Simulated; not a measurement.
# CsSnI3 (model cell, started as cubic perovskite with Sn in the octahedra): the cell at rest

Task: relax CsSnI3 (model cell, started as cubic perovskite with Sn in the octahedra) tightly.

Main program and level: unnamed code; DFT LDA, scalar-relativistic, plane waves, PAW; PAW set soft_1.

This is a report of a sequence of runs, with most program output left out.

The structure was built from a prototype and need not be the compound's stable phase.

## 1. Set-up

The structure is cubic, space group Pm-3m (No. 221). Conventional cell: a = 6.200 Å, b = 6.200 Å, c = 6.200 Å, α = 90.00°, β = 90.00°, γ = 90.00°. Nearest to Cs lie 12 I at 4.38 Å. Nearest to Sn lie 6 I at 3.10 Å. Nearest to I lie 2 Sn at 3.10 Å and 4 Cs at 4.38 Å. Farther neighbours and most contacts between anions are not listed.

## 2. A coarse first look

A quick single point on a coarse mesh tells whether the cell has a gap and how far it is from rest, which sets the k mesh and smearing that follow.

input.yaml

```yaml
crystal:
  lattice:
    - [6.2, 0.0, 0.0]
    - [0.0, 6.2, 0.0]
    - [0.0, 0.0, 6.2]
  atoms:
    - { symbol: Cs, position: [0.0, 0.0, 0.0] }
    - { symbol: Sn, position: [0.5, 0.5, 0.5] }
    - { symbol: I, position: [0.5, 0.5, 0.0] }
    - { symbol: I, position: [0.5, 0.0, 0.5] }
    - { symbol: I, position: [0.0, 0.5, 0.5] }
kpoints:
  mp_grid: { grid: [4, 4, 4] }
hamiltonian:
  xc: lda
  pseudopotentials: { kind: paw, paw: { folder: soft_1 }, xc_functional: pbe }
scf:
  occupations: { method: gaussian, width: 0.1 }
output:
  forces: true
  stress: true
  eigenvalues: true
```

On the command line:

```
$ dft run input.yaml --threads 8 --pin off --max-ram 16384MiB --backend cpu --events-out ev --progress --plain --runs-dir out
```

Wall time 1.6 s (8 threads of Arm Neoverse V1, shared host); peak memory 0.76 GiB.

Numbers from this step:

```
pressure           : -1.247 GPa
volume per atom    : 47.67 Å³
gap on the k-mesh  : 0.2767 eV
direct gap on mesh : 0.2767 eV
```

The coarse mesh shows a gap of 0.28 eV and a pressure of -1.2 GPa.

## 3. Bringing the structure to rest, smearing width 0.01 eV

The cell and atoms are relaxed, since residual forces and stress would shift the frequencies.

input.yaml, the sections that differ from step 2:

```yaml
kpoints:
  mp_grid: { grid: [6, 6, 6] }
scf:
  occupations: { method: gaussian, width: 0.01 }
relax:
  adjacent_minimum: "off"
  f_tol: 0.005
  max_steps: 80
  cell: { stress_tol: 0.05 }
# crystal, hamiltonian, output: as in step 2
```

Run time: 11 s. Hardware: 8 threads; peak memory 0.88 GiB.

Step by step:

| step | energy less that of the first step (eV) | largest force component (eV/Å) | pressure (GPa) | volume (Å³) |
| --- | --- | --- | --- | --- |
| 1 | 0.0000 | 0.0000 | -1.40 | 238.33 |
| 2 | -0.0648 | 0.0000 | -0.77 | 229.02 |
| 3 | -0.0886 | 0.0000 | 0.11 | 218.61 |
| 4 | -0.0889 | 0.0000 | -0.01 | 219.87 |
| 5* | -0.0872 | 0.0000 | -0.01 | 219.87 |

Relaxation steps marked * repeat the geometry before them on a plane-wave basis chosen anew for their cell, so energy and pressure can jump there.

Forces are held to the 48 operations that the run works with; a distortion that breaks them can't arise in this run.

| conventional cell, symmetrised | before | after | change |
| --- | --- | --- | --- |
| a (Å) | 6.200 | 6.036 | -2.7 % |
| b (Å) | 6.200 | 6.036 | -2.7 % |
| c (Å) | 6.200 | 6.036 | -2.7 % |
| volume (Å³/atom) | 47.67 | 43.97 | -7.7 % |

The relaxed structure:

```cif
data_structure
_symmetry_space_group_name_H-M 'P 1'
_symmetry_Int_Tables_number 1
_cell_length_a 6.0356
_cell_length_b 6.0356
_cell_length_c 6.0356
_cell_angle_alpha 90.000
_cell_angle_beta 90.000
_cell_angle_gamma 90.000
_cell_volume 219.87
loop_
_atom_site_label
_atom_site_type_symbol
_atom_site_fract_x
_atom_site_fract_y
_atom_site_fract_z
_atom_site_occupancy
Cs1 Cs 0.00000 0.00000 0.00000 1
Sn2 Sn 0.50000 0.50000 0.50000 1
I3 I 0.50000 0.50000 0.00000 1
I4 I 0.50000 0.00000 0.50000 1
I5 I 0.00000 0.50000 0.50000 1
```

This step gave:

| Quantity | Value |
| --- | --- |
| pressure | -0.01353 GPa |
| volume per atom | 43.97 Å³ |
| gap on the k-mesh | 0 eV |

In this step the volume went from 47.67 to 43.97 Å³/atom.

## 4. Bringing the structure to rest, smearing width 0.1 eV

The relaxation is repeated from its end, on the mesh and smearing that suit the cell and gap now reached.

input.yaml, the sections that differ from step 3:

```yaml
crystal:
  lattice:
    - [6.0355882729, 0.0, 0.0]
    - [0.0, 6.0355882729, 0.0]
    - [0.0, 0.0, 6.0355882729]
  atoms:
    - { symbol: Cs, position: [0.0, 0.0, 0.0] }
    - { symbol: Sn, position: [0.5, 0.5, 0.5] }
    - { symbol: I, position: [0.5, 0.5, 0.0] }
    - { symbol: I, position: [0.5, 0.0, 0.5] }
    - { symbol: I, position: [0.0, 0.5, 0.5] }
scf:
  occupations: { method: gaussian, width: 0.1 }
output:
  forces: true
  stress: true
  eigenvalues: true
  write_density: true
  write_potential: true
  elf: true
  volumetric_format: npy
# kpoints, hamiltonian, relax: as in step 3
```

It took 5.1 s on 8 threads; peak memory 0.82 GiB; 37 s of CPU time.

Little changed from the start: no atom moved by 0.005 Å and no cell edge by 0.1 %.

This step gave:

```yaml
pressure: -0.01192 GPa
```

ELF in the ac plane at fractional y = 0.500, with atoms of Sn and I within 0.2 Å of it. It is the smooth field of the valence electrons, not physical close to the nuclei.

Ten even steps from '0' (0.00) to '9' (0.79), each cell a mean:
```
00149974335897200
00026986557984100
32003688778851012
86311256766410147
99731123443211589
89962234444324898
46874343223436875
33675431002446753
53675430002447753
34775342013436864
77873344334325887
99851133443212699
98510135554211369
53101577777631024
10015887668973001
00038974336996200
00159973534898300
```
Columns run along a (6.0 Å), rows up along c (6.0 Å). Atoms in or near the plane, at fractional coordinates: Sn at (0.50, 0.50), I at (0.50, 0.00), I at (0.00, 0.50).

Electrostatic potential energy in the ac plane at fractional y = 0.500, with atoms of Sn and I within 0.2 Å of it. With pseudopotentials it is smooth inside the atoms' cores, unlike the true potential.

Ten even steps from '0' (-32 eV) to '9' (10 eV), each cell a mean:
```
99999711640489999
99999850002799999
99999986447899999
99999998888999999
89999998888999998
46899986457899874
00489852322788720
61178724972588404
83068726993488406
30278733642688601
02689863225899851
78999987778999987
99999998889999999
99999987678999999
99999962014899999
99999820310699999
99999703860489999
```
Columns run along a (6.0 Å; values clipped at the 3rd and 97th percentile), rows up along c (6.0 Å). Atoms in or near the plane, at fractional coordinates: Sn at (0.50, 0.50), I at (0.50, 0.00), I at (0.00, 0.50).

Valence density in the ac plane at fractional y = 0.500, with atoms of Sn and I within 0.2 Å of it. It is the smooth field of the valence electrons, not physical close to the nuclei.

Ten even steps from '_' (0 e/Å³) to '@' (13 e/Å³), each cell a mean:
```
______________==%%##::____________
______________..::::______________
__________________________________
__________________________________
__________________________________
__________________________________
--..__________..::::____________::
%%++..________--**++::________::##
@@++..______..==%%**::________::%%
**--__________::==--..________..==
..______________..________________
__________________________________
__________________________________
__________________________________
________________....______________
______________--++++..____________
____________..**@@%%--____________
```
Columns run along a (6.0 Å), rows up along c (6.0 Å). Atoms in or near the plane, at fractional coordinates: Sn at (0.50, 0.50), I at (0.50, 0.00), I at (0.00, 0.50).

In this step the volume went from 43.97 to 43.97 Å³/atom.

## 5. Tight relaxation

Phonons need a cell at rest on their own settings, so the relaxation is repeated with tight tolerances on forces and stress, using the mesh and the filling of the phonon run that follows.

input.yaml, the sections that differ from step 4:

```yaml
scf:
  occupations: { method: methfessel_paxton, width: 0.2 }
output:
  forces: true
  stress: true
  eigenvalues: true
relax:
  adjacent_minimum: "off"
  f_tol: 0.001
  max_steps: 60
  cell: { stress_tol: 0.01 }
# crystal, kpoints, hamiltonian: as in step 4
```

It took 6.6 s on 8 threads; peak memory 0.83 GiB; 48 s of CPU time.

Little changed from the start: no atom moved by 0.005 Å and no cell edge by 0.1 %.

This step gave:

```yaml
pressure: -0.004434 GPa
volume_per_atom: 43.96 Å³
```

The forces vanish by symmetry and the pressure is -0.004 GPa, within the tolerances set. The cell now holds 43.96 Å³/atom.

## 6. Summary of results

```yaml
space_group_after_relaxation_within_0p01_a: Pm-3m
lattice_constant_a: 6.035 Å
lattice_constant_b: 6.035 Å
lattice_constant_c: 6.035 Å
volume_per_atom: 44.0 Å³
```

The forces vanish by symmetry and the pressure is -0.004 GPa, within the tolerances set. The cell now holds 43.96 Å³/atom. The relaxation keeps the symmetry of its start, so it says nothing on stability against lower symmetry. Spin-orbit coupling is left out, which can matter for the heavy elements here. The PAW files were made for PBE and serve the other functionals too. The starting cell was built on a prototype and not taken from a measurement, so the phase need not exist.

[Logs are printed without paths, hosts, clocks, repeated set-up lines and the standing remarks that a program may print on its own settings, such as how far it seeks lower states.]

[Hosts, paths, dates, database ids (printed as entryN), source tags and the programs' standing remarks are cut or masked in the printed files.]
